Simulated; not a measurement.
# Thickness series of a Hf/SiC/Hf junction, part 2 of 3

Wanted: T(E), the conductance and its decay constant for Hf/SiC/Hf. Both electrodes are Hf hcp(0001); the barrier is SiC zinc blende(111) (whole bilayers). In the first transport cell, after relaxation, the nearest pair of electrode and barrier is Hf–C at 2.18 Å, along the normal, at the lower face and Hf–Si at 2.86 Å, along the normal, at the upper one. All share a net of side 3.2 Å, which strains the lower electrode by +0.0 % and the barrier by +3.3 %, against typed lattice constants near PBE's. The first steps treat the bulk electrodes alone.

PBE DFT, plane waves, PAW files (the session's first sound run).

So far, transmission at the Fermi level (a spin, zone mean): step 4 (the open system: T(E)) 0.0529; step 5 (26 atoms, atomic planes in the barrier 4, gap between the …) 0.155. Also channels of the lower lead: step 4 0.708.

**6. Conductance on a fine mesh, 28 atoms**

System of this step: Hf/SiC/Hf. The cell holds 28 atoms: 22 Hf, 3 C and 3 Si. Its edges and angles: a = 3.200 Å, b = 3.200 Å, c = 75.420 Å, α = 90.0°, β = 90.0°, γ = 120.0°. Regions: left electrode, 11 atoms (11 Hf); barrier, 6 atoms (3 C and 3 Si); right electrode, 11 atoms (11 Hf). Vacuum lies along c.

Barrier layers are added or taken out in the middle, and the relaxed faces stay.

Contents of input.yaml:

```yaml
crystal:
  lattice:
    - [3.2, 0.0, 0.0]
    - [-1.6, 2.7712812921, 0.0]
    - [0.0, 0.0, 75.4199529502]
  atoms:
    - { symbol: Hf, position: [0.33333333, 0.66666667, 0.0928136352] }
    - { symbol: Hf, position: [0.0, 0.0, 0.1264823063] }
    - { symbol: Hf, position: [0.33333333, 0.66666667, 0.1601509774] }
    - { symbol: Hf, position: [0.0, 0.0, 0.1938196484] }
    - { symbol: Hf, position: [0.33333333, 0.66666667, 0.2274883195] }
    - { symbol: Hf, position: [0.0, 0.0, 0.2611569906] }
    - { symbol: Hf, position: [0.33333333, 0.66666667, 0.2948256617] }
    - { symbol: Hf, position: [0.0, 0.0, 0.3284943328] }
[... 16 atom lines left out ...]
    - { symbol: Hf, position: [0.0, 0.0, 0.8061803516] }
    - { symbol: Hf, position: [0.33333333, 0.66666667, 0.8398490226] }
    - { symbol: Hf, position: [0.0, 0.0, 0.8735176937] }
    - { symbol: Hf, position: [0.33333333, 0.66666667, 0.9071863648] }
kpoints:
  mp_grid: { grid: [12, 12, 1] }
scf:
  occupations: { method: fermi_dirac, width: 0.1 }
  max_iter: 150
hamiltonian:
  xc: pbe
output:
  transmission:
    kmesh: [30, 30]
    e_range: [-0.26, 0.27]
    de: 0.0375
    leads: [[4, 6], [22, 24]]
```

Launch:

```
$ dft run input.yaml --threads 4 --pin off --max-ram 12288MiB --backend cpu --events-out ev --progress --plain --runs-dir out
```

Elapsed: 9 min, on 4 threads of Arm Neoverse V1, shared host; peak memory 6.1 GiB.

This step gave:

```
free energy                                         : -348527.5806 eV
Fermi energy                                        : 14.91 eV
transmission at the Fermi level (a spin, zone mean) : 0.07343
potential step in the upper lead                    : 25.6 meV
junction conductance                                : 6.63e13 S/m²
error estimates by source, in the log's order       : 0.6, 10.8, 15.3, 100.6, 12.7 %
resistance-area product beyond the leads            : 0.01337 Ω um²
```

One spin. The transmission, zone mean by energy, zero at the Fermi level:

```tsv
energy (eV)	transmission, zone mean
-0.260	0.0625
-0.223	0.0634
-0.185	0.0749
-0.147	0.0670
-0.110	0.0605
-0.072	0.0544
-0.035	0.0595
0.003	0.0734
0.040	0.0929
0.077	0.116
0.115	0.111
0.152	0.0999
0.190	0.0982
0.228	0.107
0.265	0.108
```

One spin. Table of open channels, zone mean by energy, zero at the Fermi level:

```tsv
energy (eV)	lower lead	upper lead
-0.260	0.513	0.513
-0.223	0.533	0.52
-0.185	0.618	0.618
-0.147	0.618	0.618
-0.110	0.644	0.644
-0.072	0.624	0.624
-0.035	0.64	0.64
0.003	0.673	0.673
0.040	0.68	0.68
0.077	0.707	0.707
0.115	0.72	0.72
0.152	0.792	0.793
0.190	0.873	0.887
0.228	0.967	0.967
0.265	1.04	1.04
```

Transmission over k1 and k2. At 0.0025 eV from the Fermi level.

Values, 12 rows by 16 columns, each cell a mean:
```
0.000 0.000 0.000 0.050 0.280 0.063 0.000 0.000 0.000 0.000 0.016 0.135 0.204 0.186 0.081 0.005
0.002 0.000 0.000 0.000 0.000 0.000 0.000 0.000 0.000 0.000 0.010 0.144 0.324 0.432 0.302 0.104
0.267 0.025 0.000 0.000 0.000 0.000 0.000 0.000 0.000 0.000 0.000 0.208 0.242 0.330 0.331 0.177
0.218 0.025 0.000 0.000 0.003 0.016 0.023 0.020 0.007 0.001 0.000 0.048 0.187 0.087 0.134 0.106
0.000 0.000 0.000 0.000 0.009 0.074 0.394 0.346 0.273 0.088 0.008 0.000 0.000 0.000 0.000 0.000
0.000 0.000 0.000 0.000 0.005 0.064 0.338 0.160 0.147 0.303 0.112 0.003 0.000 0.000 0.000 0.000
0.000 0.000 0.000 0.000 0.000 0.010 0.144 0.293 0.188 0.244 0.302 0.024 0.000 0.000 0.000 0.000
0.010 0.020 0.013 0.001 0.000 0.000 0.006 0.072 0.215 0.260 0.149 0.023 0.000 0.000 0.000 0.000
0.160 0.199 0.215 0.193 0.322 0.031 0.000 0.000 0.007 0.018 0.017 0.003 0.000 0.000 0.000 0.343
0.111 0.241 0.434 0.347 0.199 0.060 0.000 0.000 0.000 0.000 0.000 0.000 0.000 0.000 0.000 0.050
0.008 0.117 0.286 0.353 0.241 0.077 0.000 0.000 0.000 0.000 0.000 0.000 0.000 0.000 0.000 0.000
0.000 0.004 0.056 0.143 0.182 0.052 0.000 0.000 0.000 0.000 0.002 0.241 0.280 0.013 0.000 0.000
```
Columns: k1 (b1) from -0.5 to 0.467; rows upwards: k2 (b2) from -0.5 to 0.467.

G = 6.6e13 S/m² (1/G = 0.0151 Ω µm²), 0.50 times the step before of this kind. The largest error estimate is 101 %, from the leads' potential steps. In the worse lead the potential repeats within 87 meV, which the program flags as too much for a lead, so G carries that doubt.

**7. Conductance, atomic planes in the barrier 8, gap between the electrodes 13.17 Å**

System of this step: Hf/SiC/Hf. The cell holds 30 atoms: 22 Hf, 4 C and 4 Si. Cell: a = 3.200 Å, b = 3.200 Å, c = 77.927 Å, α = 90.0°, β = 90.0°, γ = 120.0°. Regions: left electrode, 11 atoms (11 Hf); barrier, 8 atoms (4 C and 4 Si); right electrode, 11 atoms (11 Hf). Vacuum lies along c.

Contents of input.yaml:

```yaml
crystal:
  lattice:
    - [3.2, 0.0, 0.0]
    - [-1.6, 2.7712812921, 0.0]
    - [0.0, 0.0, 77.9273777889]
  atoms:
    - { symbol: Hf, position: [0.33333333, 0.66666667, 0.0898272237] }
    - { symbol: Hf, position: [0.0, 0.0, 0.1224125572] }
    - { symbol: Hf, position: [0.33333333, 0.66666667, 0.1549978906] }
    - { symbol: Hf, position: [0.0, 0.0, 0.187583224] }
    - { symbol: Hf, position: [0.33333333, 0.66666667, 0.2201685575] }
    - { symbol: Hf, position: [0.0, 0.0, 0.2527538909] }
    - { symbol: Hf, position: [0.33333333, 0.66666667, 0.2853392243] }
    - { symbol: Hf, position: [0.0, 0.0, 0.3179245578] }
[... 18 atom lines left out ...]
    - { symbol: Hf, position: [0.33333333, 0.66666667, 0.812416776] }
    - { symbol: Hf, position: [0.66666667, 0.33333333, 0.8450021094] }
    - { symbol: Hf, position: [0.33333333, 0.66666667, 0.8775874428] }
    - { symbol: Hf, position: [0.66666667, 0.33333333, 0.9101727763] }
kpoints:
  mp_grid: { grid: [12, 12, 1] }
scf:
  occupations: { method: fermi_dirac, width: 0.1 }
  max_iter: 150
hamiltonian:
  xc: pbe
output:
  transmission:
    kmesh: [30, 30]
    e_range: [-0.26, 0.27]
    de: 0.0375
    leads: [[4, 6], [24, 26]]
```

It took 10 min on 4 threads; peak memory 6.3 GiB; 38 min of CPU time.

G = 1.5e13 S/m² (1/G = 0.0656 Ω µm²), 0.23 times the step before of this kind. The largest error estimate is 54 %, from the leads' potential steps. In the worse lead the potential repeats within 32 meV, which the program flags as too much for a lead, so G carries that doubt.

**8. Conductance on a fine mesh, atomic planes in the barrier 12, gap between the electrodes 18.18 Å**

System of this step: Hf/SiC/Hf. The cell holds 34 atoms: 22 Hf, 6 C and 6 Si. Cell: a = 3.200 Å, b = 3.200 Å, c = 82.942 Å, α = 90.0°, β = 90.0°, γ = 120.0°. Regions: left electrode, 11 atoms (11 Hf); barrier, 12 atoms (6 C and 6 Si); right electrode, 11 atoms (11 Hf). Vacuum lies along c.

Contents of input.yaml:

```yaml
crystal:
  lattice:
    - [3.2, 0.0, 0.0]
    - [-1.6, 2.7712812921, 0.0]
    - [0.0, 0.0, 82.9422274661]
  atoms:
    - { symbol: Hf, position: [0.33333333, 0.66666667, 0.0843960937] }
    - { symbol: Hf, position: [0.0, 0.0, 0.115011254] }
    - { symbol: Hf, position: [0.33333333, 0.66666667, 0.1456264143] }
    - { symbol: Hf, position: [0.0, 0.0, 0.1762415746] }
    - { symbol: Hf, position: [0.33333333, 0.66666667, 0.2068567349] }
    - { symbol: Hf, position: [0.0, 0.0, 0.2374718952] }
    - { symbol: Hf, position: [0.33333333, 0.66666667, 0.2680870554] }
    - { symbol: Hf, position: [0.0, 0.0, 0.2987022157] }
[... 22 atom lines left out ...]
    - { symbol: Hf, position: [0.0, 0.0, 0.8237584254] }
    - { symbol: Hf, position: [0.33333333, 0.66666667, 0.8543735857] }
    - { symbol: Hf, position: [0.0, 0.0, 0.884988746] }
    - { symbol: Hf, position: [0.33333333, 0.66666667, 0.9156039063] }
kpoints:
  mp_grid: { grid: [12, 12, 1] }
scf:
  occupations: { method: fermi_dirac, width: 0.1 }
  max_iter: 150
hamiltonian:
  xc: pbe
output:
  transmission:
    kmesh: [30, 30]
    e_range: [-0.26, 0.27]
    de: 0.0375
    leads: [[4, 6], [28, 30]]
```

Wall time 10 min (4 threads); peak memory 6.9 GiB.

One spin. Table of transmission, zone mean by energy, zero at the Fermi level:

```tsv
energy (eV)	transmission, zone mean
-0.260	0.00245
-0.223	0.00247
-0.185	0.00291
-0.147	0.00187
-0.110	0.00155
-0.072	0.00132
-0.035	0.00137
0.003	0.00141
0.040	0.00167
0.077	0.00179
0.115	0.00152
0.152	0.00138
0.190	0.00136
0.228	0.00150
0.265	0.00145
```

G = 1.3e12 S/m² (1/G = 0.770 Ω µm²), 0.085 times the step before of this kind. The largest error estimate is 97 %, from the leads' potential steps. In the worse lead the potential repeats within 87 meV, which the program flags as too much for a lead, so G carries that doubt.

**9. Conductance on a fine mesh, atomic planes in the barrier 14, gap between the electrodes 20.69 Å**

System of this step: Hf/SiC/Hf. The cell holds 36 atoms: 22 Hf, 7 C and 7 Si. Its edges and angles: a = 3.200 Å, b = 3.200 Å, c = 85.450 Å, α = 90.0°, β = 90.0°, γ = 120.0°. Regions: left electrode, 11 atoms (11 Hf); barrier, 14 atoms (7 C and 7 Si); right electrode, 11 atoms (11 Hf). Vacuum lies along c.

Contents of input.yaml:

```yaml
crystal:
  lattice:
    - [3.2, 0.0, 0.0]
    - [-1.6, 2.7712812921, 0.0]
    - [0.0, 0.0, 85.4496523047]
  atoms:
    - { symbol: Hf, position: [0.33333333, 0.66666667, 0.0819195844] }
    - { symbol: Hf, position: [0.0, 0.0, 0.1116363769] }
    - { symbol: Hf, position: [0.33333333, 0.66666667, 0.1413531694] }
    - { symbol: Hf, position: [0.0, 0.0, 0.1710699619] }
    - { symbol: Hf, position: [0.33333333, 0.66666667, 0.2007867545] }
    - { symbol: Hf, position: [0.0, 0.0, 0.230503547] }
    - { symbol: Hf, position: [0.33333333, 0.66666667, 0.2602203395] }
    - { symbol: Hf, position: [0.0, 0.0, 0.289937132] }
[... 24 atom lines left out ...]
    - { symbol: Hf, position: [0.33333333, 0.66666667, 0.8289300381] }
    - { symbol: Hf, position: [0.66666667, 0.33333333, 0.8586468306] }
    - { symbol: Hf, position: [0.33333333, 0.66666667, 0.8883636231] }
    - { symbol: Hf, position: [0.66666667, 0.33333333, 0.9180804156] }
kpoints:
  mp_grid: { grid: [12, 12, 1] }
scf:
  occupations: { method: fermi_dirac, width: 0.1 }
  max_iter: 150
hamiltonian:
  xc: pbe
output:
  transmission:
    kmesh: [30, 30]
    e_range: [-0.26, 0.27]
    de: 0.0375
    leads: [[4, 6], [30, 32]]
```

Elapsed: 11 min, on 4 threads; peak memory 7.1 GiB.

One spin. Transmission, zone mean against energy, zero at the Fermi level:

```tsv
energy (eV)	transmission, zone mean
-0.260	9.0e-4
-0.223	8.6e-4
-0.185	9.6e-4
-0.147	6.0e-4
-0.110	4.8e-4
-0.072	4.1e-4
-0.035	4.1e-4
0.003	4.0e-4
0.040	4.1e-4
0.077	4.5e-4
0.115	4.0e-4
0.152	3.7e-4
0.190	4.2e-4
0.228	5.5e-4
0.265	4.9e-4
```

G = 3.6e11 S/m² (1/G = 2.76 Ω µm²), 0.28 times the step before of this kind. Apart from band edges and resonances, the largest error estimate is 42 %, from the leads' potential steps. For edges and narrow resonances that could lie between the energies solved the program puts 63 %, while dropping every other energy moves G by 0.9 %. In the worse lead the potential repeats within 32 meV, which the program flags as too much for a lead, so G carries that doubt.

**10. Conductance, atomic planes in the barrier 16, gap between the electrodes 23.2 Å**

System of this step: Hf/SiC/Hf. The cell holds 38 atoms: 22 Hf, 8 C and 8 Si. Its edges and angles: a = 3.200 Å, b = 3.200 Å, c = 87.957 Å, α = 90.0°, β = 90.0°, γ = 120.0°. Regions: left electrode, 11 atoms (11 Hf); barrier, 16 atoms (8 C and 8 Si); right electrode, 11 atoms (11 Hf). Vacuum lies along c.

Contents of input.yaml:

```yaml
crystal:
  lattice:
    - [3.2, 0.0, 0.0]
    - [-1.6, 2.7712812921, 0.0]
    - [0.0, 0.0, 87.9570771433]
  atoms:
    - { symbol: Hf, position: [0.33333333, 0.66666667, 0.0795842725] }
    - { symbol: Hf, position: [0.0, 0.0, 0.1084539175] }
    - { symbol: Hf, position: [0.33333333, 0.66666667, 0.1373235625] }
    - { symbol: Hf, position: [0.0, 0.0, 0.1661932074] }
    - { symbol: Hf, position: [0.33333333, 0.66666667, 0.1950628524] }
    - { symbol: Hf, position: [0.0, 0.0, 0.2239324974] }
    - { symbol: Hf, position: [0.33333333, 0.66666667, 0.2528021423] }
    - { symbol: Hf, position: [0.0, 0.0, 0.2816717873] }
[... 26 atom lines left out ...]
    - { symbol: Hf, position: [0.66666667, 0.33333333, 0.8338067926] }
    - { symbol: Hf, position: [0.0, 0.0, 0.8626764375] }
    - { symbol: Hf, position: [0.66666667, 0.33333333, 0.8915460825] }
    - { symbol: Hf, position: [0.0, 0.0, 0.9204157275] }
kpoints:
  mp_grid: { grid: [12, 12, 1] }
scf:
  occupations: { method: fermi_dirac, width: 0.1 }
  max_iter: 150
hamiltonian:
  xc: pbe
output:
  transmission:
    kmesh: [30, 30]
    e_range: [-0.26, 0.27]
    de: 0.0375
    leads: [[4, 6], [32, 34]]
```

Elapsed: 12 min, on 4 threads; peak memory 7.4 GiB.

G = 1.1e11 S/m² (1/G = 8.76 Ω µm²), 0.32 times the step before of this kind. The largest error estimate is 98 %, from the leads' potential steps. In the worse lead the potential repeats within 87 meV, which the program flags as too much for a lead, so G carries that doubt.

**11. Conductance, atomic planes in the barrier 18, gap between the electrodes 25.71 Å**

System of this step: Hf/SiC/Hf. The cell holds 40 atoms: 22 Hf, 9 C and 9 Si. Its edges and angles: a = 3.200 Å, b = 3.200 Å, c = 90.465 Å, α = 90.0°, β = 90.0°, γ = 120.0°. Regions: left electrode, 11 atoms (11 Hf); barrier, 18 atoms (9 C and 9 Si); right electrode, 11 atoms (11 Hf). Vacuum lies along c.

Contents of input.yaml:

```yaml
crystal:
  lattice:
    - [3.2, 0.0, 0.0]
    - [-1.6, 2.7712812921, 0.0]
    - [0.0, 0.0, 90.4645019819]
  atoms:
    - { symbol: Hf, position: [0.33333333, 0.66666667, 0.0773784175] }
    - { symbol: Hf, position: [0.0, 0.0, 0.105447876] }
    - { symbol: Hf, position: [0.33333333, 0.66666667, 0.1335173346] }
    - { symbol: Hf, position: [0.0, 0.0, 0.1615867931] }
    - { symbol: Hf, position: [0.33333333, 0.66666667, 0.1896562517] }
    - { symbol: Hf, position: [0.0, 0.0, 0.2177257102] }
    - { symbol: Hf, position: [0.33333333, 0.66666667, 0.2457951688] }
    - { symbol: Hf, position: [0.0, 0.0, 0.2738646273] }
[... 28 atom lines left out ...]
    - { symbol: Hf, position: [0.0, 0.0, 0.8384132069] }
    - { symbol: Hf, position: [0.33333333, 0.66666667, 0.8664826654] }
    - { symbol: Hf, position: [0.0, 0.0, 0.894552124] }
    - { symbol: Hf, position: [0.33333333, 0.66666667, 0.9226215825] }
kpoints:
  mp_grid: { grid: [12, 12, 1] }
scf:
  occupations: { method: fermi_dirac, width: 0.1 }
  max_iter: 150
hamiltonian:
  xc: pbe
output:
  transmission:
    kmesh: [30, 30]
    e_range: [-0.26, 0.27]
    de: 0.0375
    leads: [[4, 6], [34, 36]]
```

Elapsed: 13 min, on 4 threads; peak memory 7.5 GiB; 49 min of CPU time.

G = 3.7e10 S/m² (1/G = 27.4 Ω µm²), 0.32 times the step before of this kind. Apart from band edges and resonances, the largest error estimate is 48 %, from the leads' potential steps. For edges and narrow resonances that could lie between the energies solved the program puts 144 %, while dropping every other energy moves G by 2.1 %. In the worse lead the potential repeats within 32 meV, which the program flags as too much for a lead, so G carries that doubt.

**12. The series together**

Times are for 4 threads of Arm Neoverse V1, shared host. The series side by side:

```tsv
no.	gap between the electrodes (Å)	junction conductance (S/m²)	resistance-area product beyond the leads (Ω um²)	time	memory (GiB)
1	8.15	1.33e14	0.005779	8.7 min	5.8
2	10.66	6.63e13	0.01337	9 min	6.1
3	13.17	1.52e13	0.06388	10 min	6.3
4	18.18	1.30e12	0.7681	10 min	6.9
5	20.69	3.62e11	2.762	11 min	7.1
6	23.2	1.14e11	8.756	12 min	7.4
7	25.71	3.65e10	27.38	13 min	7.5
```

The runs together. Transmission, zone mean against energy, zero at the Fermi level:

```tsv
energy (eV)	8.15	10.66	13.17	20.69	23.2	25.71
-0.260	0.131	0.0625	0.0221	9.0e-4	3.3e-4	1.2e-4
-0.223	0.125	0.0634	0.0221	8.6e-4	3.2e-4	1.1e-4
-0.185	0.130	0.0749	0.0249	9.6e-4	3.4e-4	1.2e-4
-0.147	0.122	0.0670	0.0177	6.0e-4	2.1e-4	7.2e-5
-0.110	0.116	0.0605	0.0154	4.8e-4	1.7e-4	5.6e-5
-0.072	0.121	0.0544	0.0128	4.1e-4	1.4e-4	4.6e-5
-0.035	0.142	0.0595	0.0152	4.1e-4	1.4e-4	4.6e-5
0.003	0.155	0.0734	0.0179	4.0e-4	1.3e-4	4.1e-5
0.040	0.171	0.0929	0.0193	4.1e-4	1.2e-4	3.9e-5
0.077	0.174	0.116	0.0212	4.5e-4	1.3e-4	3.6e-5
0.115	0.167	0.111	0.0217	4.0e-4	1.1e-4	3.0e-5
0.152	0.165	0.0999	0.0208	3.7e-4	1.1e-4	2.6e-5
0.190	0.172	0.0982	0.0205	4.2e-4	1.1e-4	2.6e-5
0.228	0.189	0.107	0.0254	5.5e-4	1.1e-4	3.2e-5
0.265	0.212	0.108	0.0220	4.9e-4	1.0e-4	2.8e-5
```

**13. Fit against thickness**

This step: Fit of the logarithm of the conductance against the barrier's thickness, from PBE DFT, plane waves, PAW files.

No new run: the logarithm is fitted against the thickness.

This step gave:

* decay constant of the conductance: 0.48 Å⁻¹
* r.m.s. misfit of ln G: 0.14

From the end points alone, β = ln(1.33e+14 / 3.65e+10) / 17.56 Å = 8.20 / 17.56 Å = 0.47 Å⁻¹. One end point carries an error estimate of 75 %; a factor of 1.8 on it would move β by 0.03 Å⁻¹.

(Continued in part 3 of 3.)

[Logs are printed without paths, hosts, clocks, repeated set-up lines and the standing remarks that a program may print on its own settings, such as how far it seeks lower states.]

[Hosts, paths, dates, database ids (printed as entryN), source tags and the programs' standing remarks are cut or masked in the printed files.]
